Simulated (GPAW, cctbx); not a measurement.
# Bonding in AlSi as X-rays see it

Question: by how much does bonding change the X-ray structure factors of AlSi, how firmly does DFT give the change, and what does a routine refinement make of it?

The start was made by putting kin elements into a known structure type; the compound need not exist, or be stable, in this form. All numbers below are calculated.

## 1. Find the equilibrium geometry

The density hangs on the geometry, so cell and atoms are relaxed first, with the symmetry held. The cutoff is set higher than for the density because stress converges slowly with plane waves.

Settings: GPAW 26.7.0, PBE, 570 eV, 4×3×3 k-points (along the axes of the calculation cell), Fermi–Dirac width 0.05 eV, BFGS to 0.03 eV/Å.

```text
cell
1.0
     0.000000000    0.000000000    3.887000000
     5.049000000    0.000000000    0.000000000
    -2.524500000    4.372562264    0.000000000
Si Al
3 3
Direct
0.000000000 0.000000000 0.000000000
0.500000000 0.666666667 0.333333333
0.500000000 0.333333333 0.666666667
0.000000000 0.000000000 0.500000000
0.000000000 0.500000000 0.500000000
0.000000000 0.500000000 0.000000000
```

```console
$ OMP_NUM_THREADS=1 mpirun -n 4 gpaw python run.py > gpaw.log
```

```text
BFGS:    0      -23.490737        2.482073
BFGS:    1      -23.730651        2.235571
BFGS:    2      -24.494611        1.325585
BFGS:    3      -24.919715        0.655439
...
BFGS:    8      -25.050793        0.129909
BFGS:    9      -25.053004        0.066154
BFGS:   10      -25.053871        0.016677
cell  4.1579 5.5023 5.5023  120.00 90.00 90.00
volume 109.016 A^3, largest force 0.000 eV/A, largest stress 0.15 GPa
```

The cell moved far, while the k-mesh and basis were chosen for the start, so the final shape may be somewhat biased.

After 10 steps the volume has changed by +27.0 % and the energy by -1.563 eV; the largest stress left is 0.15 GPa. It took 40 s on 4 cores of Arm Neoverse V1 (shared host), peak memory 0.8 GiB.

Relaxed structure: P6/mmm (no. 191), a = 5.5023 Å, b = 5.5023 Å, c = 4.1579 Å, α = 90.00°, β = 90.00°, γ = 120.00°.

```csv
atom,mult.,x,y,z
Si1,1,0,0,0
Si2,2,2/3,1/3,1/2
Al1,3,0,1/2,0
```

## 2. Density and charge transfer

X-rays see the whole electron density, so the PAW density is rebuilt with its core regions. Subtracting spherical free atoms from the same code cancels the cores and leaves the deformation density Δρ, the part due to bonding.

Settings: PBE, 450 eV, 5×4×4 k-points (along the axes of the calculation cell), Fermi–Dirac width 0.05 eV; primitive cell of 6 atoms.

```console
$ OMP_NUM_THREADS=1 mpirun -n 4 gpaw python run.py > gpaw.log
```

```text
|iter:   1|       0s |  -24.896438 | -0.05 |       |
|iter:   2|       0s |  -24.888544 | -2.24 | -0.96 |
|iter:   3|       0s |  -24.816143 | -2.60 | -0.99 |
...
|iter:   7|       2s |  -24.796054c| -6.04 | -3.12 |
|iter:   8|       2s |  -24.796037c| -7.17 | -3.56 |
|iter:   9|       2s |  -24.796044c| -8.12c| -4.14c|
```

```text
grid (42, 54, 54)  electrons 81.000  moved by bonding 1.000 e
deformation density beyond 0.5 A of the nuclei: max 0.059, min -0.068 e/A^3
atom        x       y       z   Voronoi charge  moment
Si1    0.0000  0.0000  0.0000     -0.002       0.00
Si2    0.5000  0.6667  0.3333     -0.046       0.00
Si3    0.5000  0.3333  0.6667     -0.046       0.00
Al4    0.0000  0.0000  0.5000      0.031       0.00
Al5    0.0000  0.5000  0.5000      0.031       0.00
Al6    0.0000  0.5000  0.0000      0.031       0.00
mean inner potential of superposed free atoms 15.329 V
total magnetic moment 0.000 muB
```

Deformation density in a plane through the shortest contact of the Si atom at the origin, in 0.01 e/Å³ (clipped at ±99); x from -1.6 to 4.2 Å, y from 2.4 down to -2.4 Å:

```text
  0  -4   .   .  -4   1   5   1   .   .   .   1   4   3   2   2
  1  -4  -4  -4  -3   1   3   1  -3  -3   0   4   6   4   1   1
  1   0  -1   0   1   2   3   2   1   2   4   6   5   3   1   2
  2   3   4   5   4   3   3   3   3   4   4   4   2   2   2   4
  2   5   6   4   1  -1   1   3   2   0  -2  -2  -2   0   4   6
  3   5   4   0   .  -4  -1   3   2  -3  -4   .  -4  -1   4   6
  2   3   1   .   .   .   0   5   3  -3   .   .   .  -2   4   4
  1   0  -3  -6   .  -2   3   6   3  -3  -4   .  -4  -2   3   3
  0  -1  -3  -5  -3   2   6   5   3   0  -3  -2  -1   1   3   3
 -1  -1  -2  -2   0   3   5   3   2   2   3   4   4   3   3   3
 -1  -1  -1  -1   0   2   2   1   1   3   5   6   4   1   1   2
  0  -1  -1   0   1   2   2   1   2   4   6   3  -1  -3  -3   2
  0  -1  -1   0   2   3   3   2   2   4   4   0   .   .  -3   3
```

Atoms in or within 0.15 Å of the plane: Si (0.0, 0.0), Al (2.6, 0.0) Å. Dots mark points within about 0.45 Å of a nucleus; large values next to them are atomic features.

Si gains most (-0.03 e) and Al loses most (+0.03 e), in averages over each element's sites, as electronegativity suggests. Such charges fall far short of formal ones, since overlapping free atoms already put density on their neighbours. Along the shortest contact from the Si atom at the map's origin, Si–Al at 2.62 Å, Δρ is +0.05 e/Å³ at the midpoint and highest, +0.05, 1.17 Å from Si (points within 0.5 Å of a nucleus left out): little piles up between the atoms. At the midpoints of other shortest contacts it is +0.01 (Al–Al, 2.75 Å) and +0.03 (Si–Si, 3.18 Å) e/Å³. Point values carry grid noise of about 0.01 e/Å³. The run needed 9 iterations, 6.8 s.

## 3. Structure factors

The Fourier components of Δρ, added to those of the free atoms, give the static X-ray structure factors; the Mott–Bethe relation turns them into the Fourier components V of the potential that fast electrons feel.

```text
static structure factors of the conventional cell: F in electrons, V (Mott-Bethe) in volts
   h  k  l      d  |F| table  |F| free   |F| DFT   change   |V| free  |V| DFT  change %
   1  0  0  4.7651    11.104    11.128    11.256    0.128     1.787    1.665     -6.8
   0  0  1  4.1579    20.618    20.672    20.844    0.171     3.146    3.021     -4.0
   1  0  1  3.1329    11.203    11.238    11.328    0.089     1.552    1.516     -2.4
   1  1  0  2.7512    20.656    20.713    20.831    0.118     2.637    2.600     -1.4
   2  0  0  2.3826    27.029    27.040    26.761   -0.279     2.855    2.921      2.3
   1  1  1  2.2944    18.247    18.261    18.146   -0.115     1.934    1.960      1.3
   0  0  2  2.0790    52.746    52.748    52.318   -0.430     5.134    5.212      1.5
   2  0  1  2.0672    43.656    43.649    43.214   -0.435     4.195    4.274      1.9
   1  0  2  1.9055     8.310     8.300     8.002   -0.297     0.718    0.763      6.3
   2  1  0  1.8011     8.129     8.115     8.264    0.149     0.666    0.646     -3.0
   1  1  2  1.6586    16.785    16.778    16.598   -0.181     1.414    1.435      1.5
   2  1  1  1.6527     8.559     8.561     8.549   -0.012     0.739    0.741      0.2
   3  0  0  1.5884    16.491    16.479    16.369   -0.110     1.328    1.340      0.9
   2  0  2  1.5665    22.969    22.908    22.964    0.056     1.660    1.654     -0.3
```

The largest X-ray change is -0.43 e on 201, 1.0 % of |F|. For electrons V goes as (Z − F)/g², so a change of F counts against Z − F, which is small at low angle and wherever the atoms' terms cancel: |V| of 100 moves by -6.8 % (1.79 to 1.67 V) against +1.2 % in |F|. The tabulated Hartree–Fock atoms differ from the free DFT atoms by up to 0.06 e, so the choice of reference atom matters too.

## 4. Convergence

Cutoff and k-mesh: one is changed at a time, to find what the result needs.

```csv
run,ΔF 201 (e),ΔF 002 (e),ΔF 102 (e),q(Si) (e),moved (e),time
450 eV 5×4×4,-0.435,-0.430,-0.297,-0.031,1.000,6.8 s
250 eV 5×4×4,-0.435,-0.430,-0.297,-0.032,0.996,5 s
350 eV 5×4×4,-0.435,-0.429,-0.297,-0.031,1.000,5.8 s
750 eV 5×4×4,-0.436,-0.430,-0.297,-0.032,1.000,11 s
450 eV 2×2×2,-0.467,-0.243,-0.343,-0.039,1.119,5.7 s
450 eV 3×3×3,-0.437,-0.386,-0.310,-0.004,1.021,6 s
```

Within 0.01 e of the base on all three: 250 eV 5×4×4, 350 eV 5×4×4 and 750 eV 5×4×4. The largest error, 0.187 e, comes with 450 eV 2×2×2. The moved charge is off by up to 12 % among these runs. Times are from shared hosts.

## 5. Refining ordinary atoms against data with bonding

Routine crystallography fits spherical atoms. To see the bias, intensities are simulated from tabulated atoms plus the DFT change ΔF, so that bonding alone can misfit (7142 reflections of the full sphere, merged to the counts below, to 0.4 Å, 0.5 % proportional noise plus counting noise, assumed isotropic U as listed, Δρ smeared by the mean U) and refined with cctbx over different ranges.

| range | data | R1 | GooF | U Si1 (true 0.0128) | U Si2 (true 0.0128) | U Al1 (true 0.0131) | largest shift (Å) | Δρ max, min (e/Å³) |
| --- | --- | --- | --- | --- | --- | --- | --- | --- |
| all data | 403 | 0.0068 | 1.29 | 0.0128 | 0.0128 | 0.0131 | 0.0000 | 0.09, -0.18 |
| low resolution, d > 0.84 | 56 | 0.0048 | 2.43 | 0.0124 | 0.0125 | 0.0127 | 0.0000 | 0.06, -0.06 |
| high order, d < 0.75 | 324 | 0.0093 | 0.94 | 0.0128 | 0.0128 | 0.0131 | 0.0000 | 0.09, -0.16 |
| occupancies free, d > 0.7 | 90 | 0.0048 | 2.09 | 0.0126 | 0.0127 | 0.0129 | 0.0000 | 0.07, -0.06 |

With all data GooF is 1.29, diluted by the many high-angle data; the misfit shows at low resolution; the top residual peak, near noise level, lies 1.32 Å from Al and 1.81 Å from Si. No U is off by more than 3 s.u. at low resolution. Symmetry fixes every coordinate, so the shifts are zero by construction. With Si1 held at 1 and the scale free, the other occupancies refine to Si2 1.001(0.003) and Al1 1.000(0.003), within three s.u. of full.

## 6. Answer

Bonding moves 1.00 e in the primitive cell of AlSi and changes the structure factors of the conventional cell in the table above by at most 0.43 e (201, 1.0 %), and among reflections above 2 % of the strongest by up to 3.6 % (102). The shortest bond, Si–Al, has Δρ = +0.05 e/Å³ at its midpoint. Within 0.01 e of the base on all three: 250 eV 5×4×4, 350 eV 5×4×4 and 750 eV 5×4×4. The largest error, 0.187 e, comes with 450 eV 2×2×2. The moved charge is off by up to 12 % among these runs. With all data GooF is 1.29, diluted by the many high-angle data. Limits: static density, frozen cores, no spin–orbit coupling.

[Outputs are excerpts: Python notices, other lines and further rows are left out; steps that failed or that the build refused (PBEsol, TPSS) are not shown.]

[Logs are printed without paths, hosts, clocks, repeated set-up lines and the standing remarks that a program may print on its own settings, such as how far it seeks lower states.]
